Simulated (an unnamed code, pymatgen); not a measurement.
# Indexing a powder pattern

The list is the powder pattern of one crystalline phase, taken with Cu Kα (mean) X-rays, λ = 1.54184 Å. Its formula is Pb2S2Mg2.94.

The pattern is calculated, not measured: kinematic powder X-ray diffraction, neutral independent atoms without anomalous dispersion, Lorentz-polarisation factor of an unpolarised beam without monochromator (pymatgen; no thermal factor). In this Laue class inequivalent planes fall at the same angle; a line is named by one strong member, which may differ between radiations. Listed are lines of intensity 0.1 or more between 5° and 75°.

```
2θ (°)      I
17.466    0.2
18.430    0.5
20.479  100.0
28.504   92.9
29.726   74.4
33.625    2.5
34.158    2.5
35.203    0.3
35.355   47.4
37.360   16.6
41.652   46.1
45.901    2.1
46.023   27.4
47.130    0.9
47.653   31.5
50.479   19.3
51.246   33.4
53.498   11.4
54.192    0.6
54.922    0.1
57.427    0.4
58.993   18.0
61.729   11.8
62.364    0.1
63.132   11.1
64.029    0.7
64.457   13.1
67.065    7.5
67.446   14.9
69.364   10.8
69.646    0.3
70.687    6.7
71.942   15.1
74.335    0.1
74.426    8.4
74.791    8.4
```

**Task.** Index the lines, give the cell and say what the absences tell of the space group.

A cell with hexagonal axes accounts for every line: 1/d² = 4(h² + hk + k²)/(3a²) + l²/c². Least squares over the listed lines gives 4/(3a²) = 0.033993 and 1/c² = 0.004795 Å⁻².

```
2θ (°)  1/d² obs  hkl  1/d² calc
17.466   0.03879  101    0.03879
18.430   0.04315  003    0.04315
20.479   0.05317  012    0.05317
28.504   0.10198  110    0.10198
29.726   0.11071  104    0.11071
33.625   0.14077  021    0.14077
34.158   0.14513  113    0.14513
35.203   0.15386  015    0.15386
35.355   0.15515  202    0.15515
37.360   0.17260  006    0.17261
41.652   0.21268  024    0.21268
45.901   0.25584  205    0.25584
46.023   0.25713  122    0.25713
47.130   0.26893  107    0.26893
47.653   0.27458  116    0.27458
50.479   0.30593  300    0.30593
51.246   0.31467  214    0.31466
53.498   0.34085  018    0.34085
```

(The table shows the first 18 lines; the rest index alike.) Cell: a = 6.2629 Å, c = 14.4419 Å; volume 490.6 Å³.

All indices obey -h+k+l=3n, so the lattice is rhombohedrally centred (R). The space group sets no further condition on zones or rows. Absences alone leave R3, R-3, R32, R3m and R-3m; intensities must choose among them.

In the model, 3 formula units of Pb2S2Mg2.94 fill the cell, 23.4 Å³ a site, density 5.58 g/cm³.

The pattern was computed from this structure, Pb₂S₂Mg₂.₉₄, R-3m (no. 166):

| site | atom | x | y | z | occupancy |
| --- | --- | --- | --- | --- | --- |
| 3b | Pb | 1/3 | 2/3 | 1/6 | 1 |
| 3a | Pb | 0 | 0 | 0 | 1 |
| 6c | S | 1/3 | 2/3 | 0.9520 | 1 |
| 9d | Mg | 5/6 | 1/6 | 1/6 | 0.98 |

The structure is made up (other elements in a known structure type) and was relaxed with DFT (PBEsol) in that symmetry; it need not be stable. For this simulation it was changed by hand, without relaxation: 0.02 of the Mg site 4 is left empty.

Measured cost of the runs behind these results (Mg3Pb2S2), all on 4 threads of Intel Xeon Platinum 8581C at 2.10GHz (Emerald Rapids), shared host:

| program | run | level | atoms | k-mesh | cutoff | wall time |
| --- | --- | --- | --- | --- | --- | --- |
| pymatgen | X-ray powder pattern | – | – | – | – | 1.5 s |
| unnamed code | cell relaxation | PBEsol | 7 | 6×6×6 | 420 eV | 12 s |

[Logs are printed without paths, hosts, clocks, repeated set-up lines and the standing remarks that a program may print on its own settings, such as how far it seeks lower states.]

[A formula made up here can match a known compound.]
